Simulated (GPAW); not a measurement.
# STM contrast on 2H-WSTe monolayer, part 2 of 2

Aim: Tersoff-Hamann images of 2H-WSTe monolayer at several biases.

GPAW 26.7.0; GPAW, PAW setups; layer in a repeated cell with vacuum, relaxation of atoms and in-plane cell (the session's first sound run).

So far. Step 2 (Relaxing the atoms): The relaxation lowered the energy of the cell by 0.362 eV (energies extrapolated to zero smearing; the optimiser's log prints free energies). The largest force left on a free atom is 0.0061 eV/Å.

## (3) Plane waves, PBE (continued)

Level of this step: GPAW, PAW setups; slab in vacuum (GPAW).

Local density of states summed over the bias window over a1 and a2. Sample bias -1 V, constant height 3.5 Å over the top atom.

Values in units of 1e-5 arbitrary, 16 rows by 16 columns:
```
0.9 0.9 0.9 1.0 1.0 1.0 1.1 1.1 1.1 1.1 1.0 1.0 1.0 0.9 0.9 0.9
0.9 0.9 1.0 1.0 1.1 1.1 1.1 1.2 1.1 1.1 1.1 1.0 1.0 0.9 0.9 0.9
0.9 1.0 1.0 1.1 1.1 1.2 1.2 1.2 1.2 1.1 1.1 1.0 1.0 0.9 0.9 0.9
1.0 1.0 1.1 1.1 1.2 1.2 1.2 1.2 1.2 1.1 1.1 1.0 1.0 0.9 0.9 0.9
1.0 1.0 1.1 1.2 1.2 1.2 1.2 1.2 1.2 1.1 1.0 1.0 1.0 1.0 1.0 1.0
1.0 1.1 1.1 1.2 1.2 1.2 1.2 1.2 1.1 1.1 1.0 1.0 1.0 1.0 1.0 1.0
1.0 1.1 1.2 1.2 1.2 1.2 1.2 1.2 1.1 1.0 1.0 1.0 1.0 1.0 1.0 1.0
1.0 1.1 1.1 1.2 1.2 1.2 1.1 1.1 1.0 1.0 1.0 0.9 0.9 0.9 1.0 1.0
1.0 1.1 1.1 1.1 1.1 1.1 1.1 1.0 1.0 1.0 0.9 0.9 0.9 0.9 1.0 1.0
1.0 1.0 1.1 1.1 1.1 1.0 1.0 1.0 1.0 0.9 0.9 0.9 0.9 0.9 1.0 1.0
1.0 1.0 1.0 1.0 1.0 1.0 1.0 1.0 0.9 0.9 0.9 0.9 0.9 0.9 1.0 1.0
1.0 1.0 1.0 1.0 1.0 1.0 1.0 1.0 0.9 0.9 0.9 0.9 0.9 1.0 1.0 1.0
0.9 0.9 0.9 0.9 0.9 1.0 1.0 1.0 0.9 0.9 0.9 0.9 1.0 1.0 1.0 0.9
0.9 0.9 0.9 0.9 0.9 1.0 1.0 1.0 1.0 1.0 1.0 1.0 1.0 1.0 0.9 0.9
0.9 0.9 0.9 0.9 0.9 1.0 1.0 1.0 1.0 1.0 1.0 1.0 1.0 0.9 0.9 0.9
0.9 0.9 0.9 0.9 1.0 1.0 1.0 1.0 1.0 1.0 1.0 1.0 1.0 0.9 0.9 0.9
```
Columns: a1 from 0 to 0.938; rows upwards: a2 from 0 to 0.938.

Tip height over the top atom over a1 and a2. Sample bias 1 V, constant current at the mean current 3.5 Å over the top atom.

Ten even steps from '_' (3.43 Å) to '@' (3.61 Å):
```
____..::==++********++==::..____
__..::==++##########++==::..____
..::==++##%%@@@@%%##++==::..____
::==++##%%@@@@@@%%##++==::......
--++##%%@@@@@@@@%%##++--::....::
==**##@@@@@@@@@@##**==::::..::::
==**##@@@@@@@@##**==--::....::--
++**##%%%%%%##**++--::......::--
==**########**==--::........::--
==++++++++++==--::..........::--
--========--::::............::::
::::::::::::::..............::::
................................
________....::::::::::::::....__
________..::::--------::::..____
______..::--====++====--::..____
```
Columns: a1 from 0 to 0.938; rows upwards: a2 from 0 to 0.938.

Local density of states summed over the bias window over a1 and a2. Sample bias 1 V, constant height 3.5 Å over the top atom.

Ten even steps from '0' (3.97 × 1e-6 arbitrary) to '9' (6.04 × 1e-6 arbitrary):
```
0012345555432100
0123567776532100
1235789987532100
2357899987532111
3468999986432112
3579999975321112
4579999754221122
4578887543211123
4567765432111123
3455543221111122
3333332211111122
2222221111111112
1111111111111111
0000111222221110
0000122233222100
0001233444332100
```
Columns: a1 from 0 to 0.938; rows upwards: a2 from 0 to 0.938.

The layer is gapped, so the Fermi level lies somewhere inside the gap, set by smearing and numerics, and these work functions are no property of the material; the band edges below the vacuum level are. The potential is flat to 3.6e-5 eV/Å where it is read, so the vacuum is wide enough.

## (4) A changed run

One more run, with changed settings.

Input file run.py:

```python
import json
import numpy as np
from ase import Atoms
from gpaw import GPAW, PW

slab = Atoms(
    ['Te', 'W', 'S'],
    positions=[
        [-0.00000, 1.94113, 8.00000],
        [-0.00000, 0.00000, 9.90808],
        [-0.00000, 1.94113, 11.39144]],
    cell=[[3.36215, -0.0, 0.0], [-1.68107, 2.91171, 0.0], [0.0, 0.0, 19.3914]],
    pbc=[True, True, False])

slab.calc = GPAW(mode=PW(400), xc='pbe96', kpts={'size': (9, 9, 1), 'gamma': True},
                 occupations={'name': 'fermi-dirac', 'width': 0.05}, nbands='160%',
                 convergence={'density': 1e-05}, maxiter=100,
                 poissonsolver={'dipolelayer': 'xy'},
                 symmetry={'tolerance': 1e-3}, txt='slab.txt')
result = {}
energy = slab.get_potential_energy()
fermi = slab.calc.get_fermi_level()
v = slab.calc.get_electrostatic_potential().mean((0, 1)) - fermi
n = slab.calc.get_pseudo_density().mean((0, 1))
L = slab.cell[2, 2]
z = np.arange(len(v)) * L / len(v)
low, high = slab.positions[:, 2].min(), slab.positions[:, 2].max()
below, above = np.interp([low - 5.8, high + 5.8], z, v)
slopes = [np.interp(x, z, np.gradient(v, z)) for x in (low - 5.8, high + 5.8)]
eps = np.array([[slab.calc.get_eigenvalues(k, s) for k in range(len(slab.calc.get_ibz_k_points()))]
                for s in range(slab.calc.get_number_of_spins())]) - fermi
top, bottom = eps[eps < 0].max(), eps[eps > 0].min()
dipole = slab.get_dipole_moment()[2]
print(f'energy {energy:.4f} eV, Fermi level {fermi:.4f} eV, dipole {dipole:.5f} e A')
print(f'potential 5.8 A off the faces, from the Fermi level: lower {below:.4f} eV, upper {above:.4f} eV')
print(f'slope of the potential there: lower {slopes[0]:.5f}, upper {slopes[1]:.5f} eV/A')
print(f'nearest levels on the mesh: {top:.4f} and {bottom:.4f} eV')
print('magnetic moment', round(slab.get_magnetic_moment(), 3))
result.update(energy=energy, fermi=fermi, dipole=dipole, below=below, above=above, slopes=slopes, edges=[top, bottom],
              z=z.tolist(), v=v.tolist(), n=n.tolist(), positions=slab.positions.tolist(),
              forces=slab.get_forces(apply_constraint=False).tolist(), moments=slab.get_magnetic_moments().tolist())
json.dump(result, open('result.json', 'w'))
```

Launch:

```sh
$ OMP_NUM_THREADS=1 OPENBLAS_NUM_THREADS=1 python run.py
```

Output:

```text
NameError: Unknown functional: pbe96.
```

Run time: 0.61 s. Hardware: 1 thread of Arm Neoverse V2, shared host; peak memory 0.1 GiB.

The program refused the input before any cycle.

The program's message: “NameError: Unknown functional: pbe96.”

The change that led to it: xc = "pbe96".

## (5) What came out

```json
{
 "work function, upper and lower face (Fermi level placed in the gap by the smearing)": "5.107 and 3.704 eV",
 "ionisation energy from the upper face (highest filled level on the mesh)": "5.72 eV",
 "electron affinity from the upper face (lowest empty Kohn-Sham level on the mesh)": "4.47 eV",
 "dipole along the normal": "-0.0762 e Å",
 "corrugation at -1 V": "0.142 Å",
 "corrugation at 1 V": "0.184 Å"
}
```

What this shows: The corrugation at constant current is largest at 1 V, where the tip height varies by 0.18 Å over the cell. Negative sample bias images filled states, positive bias empty ones. The two faces differ by 1.4 eV, the step that the slab's dipole makes (e p/(ε0 A) gives 1.4 eV), so the dipole layer is needed. The levels nearest the Fermi level on the mesh lie 1.25 eV apart, so the slab is gapped there: the smearing puts the Fermi level inside the gap, and from either face the ionisation energy is the work function plus 0.61 eV. Both are Kohn-Sham levels on the mesh, and semilocal gaps are too small, so the affinity tends to come out too large and the ionisation energy too small. The images are of Tersoff-Hamann type: an s-wave tip, no tip-sample forces, heights closer than in a microscope. With elements this heavy, spin-orbit coupling can move band edges by tenths of an eV. The relaxation of atoms and cell ran in a fully periodic cell without the dipole layer, so the atoms of this polar layer felt a small spurious field. Biases count from a Fermi level whose place in the gap is arbitrary, so only their reach past the band edges has a meaning. The layer's cell and atoms come from the relaxation; spin-orbit coupling and temperature are left out.

[Logs are printed without paths, hosts, clocks, repeated set-up lines and the standing remarks that a program may print on its own settings, such as how far it seeks lower states.]

[Hosts, paths, dates, database ids (printed as entryN), source tags and the programs' standing remarks are cut or masked in the printed files.]
